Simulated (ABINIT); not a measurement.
```xyz
3
Lattice="0.000 3.407 3.407 3.407 0.000 3.407 3.407 3.407 0.000" Properties=species:S:1:pos:R:3 pbc="T T T" subject="SiTe2 (Fm-3m): phonons by linear response" method="DFT LDA, scalar-relativistic, plane waves, HGH norm-conserving pseudopotentials" program="ABINIT 10.8.3" settings_of_one_run="cutoff 20 Ha, 6×6×6 k-mesh, nonlocal form spherical harmonics, methfessel-paxton occupations, smearing width 0.01 Ha, tolvrs 1.00e-10, 2×2×2 q-mesh" notes="The structure was built from a prototype and need not be the compound’s stable phase. The program’s warnings: Pseudopotential file pspxc: 1, not equal TO input ixc: 7 
 and ASR/=0 not allowed with q/=0 => ASR reset to 0 locally 
. The most unstable solved mode lies at q = (0.5, 0.5, 0), on the zone boundary, so the distortion that it points to doubles the cell. These are harmonic frequencies at zero temperature: anharmonic shifts and linewidths and thermal expansion are left out. Spin-orbit coupling is left out, which can matter for the heavy elements here. In a metal the frequencies hang on the k mesh and the smearing, most of all near Kohn anomalies." space_group_after_relaxation="Fm-3m" volume_per_atom="26.4 Å³" highest_optical_zone_centre_mode_no_lo_to_term="104.7 cm⁻¹" lowest_optical_zone_centre_mode="101 cm⁻¹" q_mesh="2×2×2" lowest_mode_on_the_q_mesh_acoustic_ones_at_the_zone_centre_apart="-78.6 cm⁻¹" imaginary_modes_on_the_q_mesh="yes"
Si    0.000    0.000    0.000
Te    1.703    1.703    1.703
Te    5.110    5.110    5.110
```

Wall times in the study that this comes from, which may hold more runs than are used here (ABINIT, LDA, SiTe2, 3 atoms), on shared hosts:

| run | k-mesh | cutoff | q-mesh | hardware | runs | wall time |
| --- | --- | --- | --- | --- | --- | --- |
| single point | 6×6×6 | 20 Ha | – | 2 MPI ranks of AMD EPYC 7B13 (Zen 3) | 2 | 7 to 9.2 s each |
| relax cell and atoms | 4×4×4 | 21 Ha | – | 2 MPI ranks of AMD EPYC 7B13 (Zen 3) | 2 | 6.5 to 18 s each |
| relax cell and atoms | 6×6×6 | 26 Ha | – | 2 MPI ranks of AMD EPYC 7B13 (Zen 3) | 1 | 38 s |
| zone-centre linear response | 6×6×6 | 20 Ha | – | 2 MPI ranks of AMD EPYC 7B13 (Zen 3) | 1 | 59 s |
| phonons by linear response | 6×6×6 | 20 Ha | 2×2×2 | 2 MPI ranks of AMD EPYC 7B13 (Zen 3) | 1 | 10 min |
| phonon dispersion | 6×6×6 | 20 Ha | 2×2×2 | 1 thread of AMD EPYC 7B13 (Zen 3) | 1 | 0.72 s |
| phonon density of states | 6×6×6 | 20 Ha | 2×2×2 | 1 thread of AMD EPYC 7B13 (Zen 3) | 1 | 0.76 s |

Each time is that of one step. Some steps read the files of earlier runs, which need not all be listed here.

[Host names and launcher messages were left out of these logs when they were recorded.]

[Logs are printed without paths, hosts, clocks, repeated set-up lines and the standing remarks that a program may print on its own settings, such as how far it seeks lower states.]

[Hosts, paths, dates, database ids (printed as entryN), source tags and the programs' standing remarks are cut or masked in the printed files.]
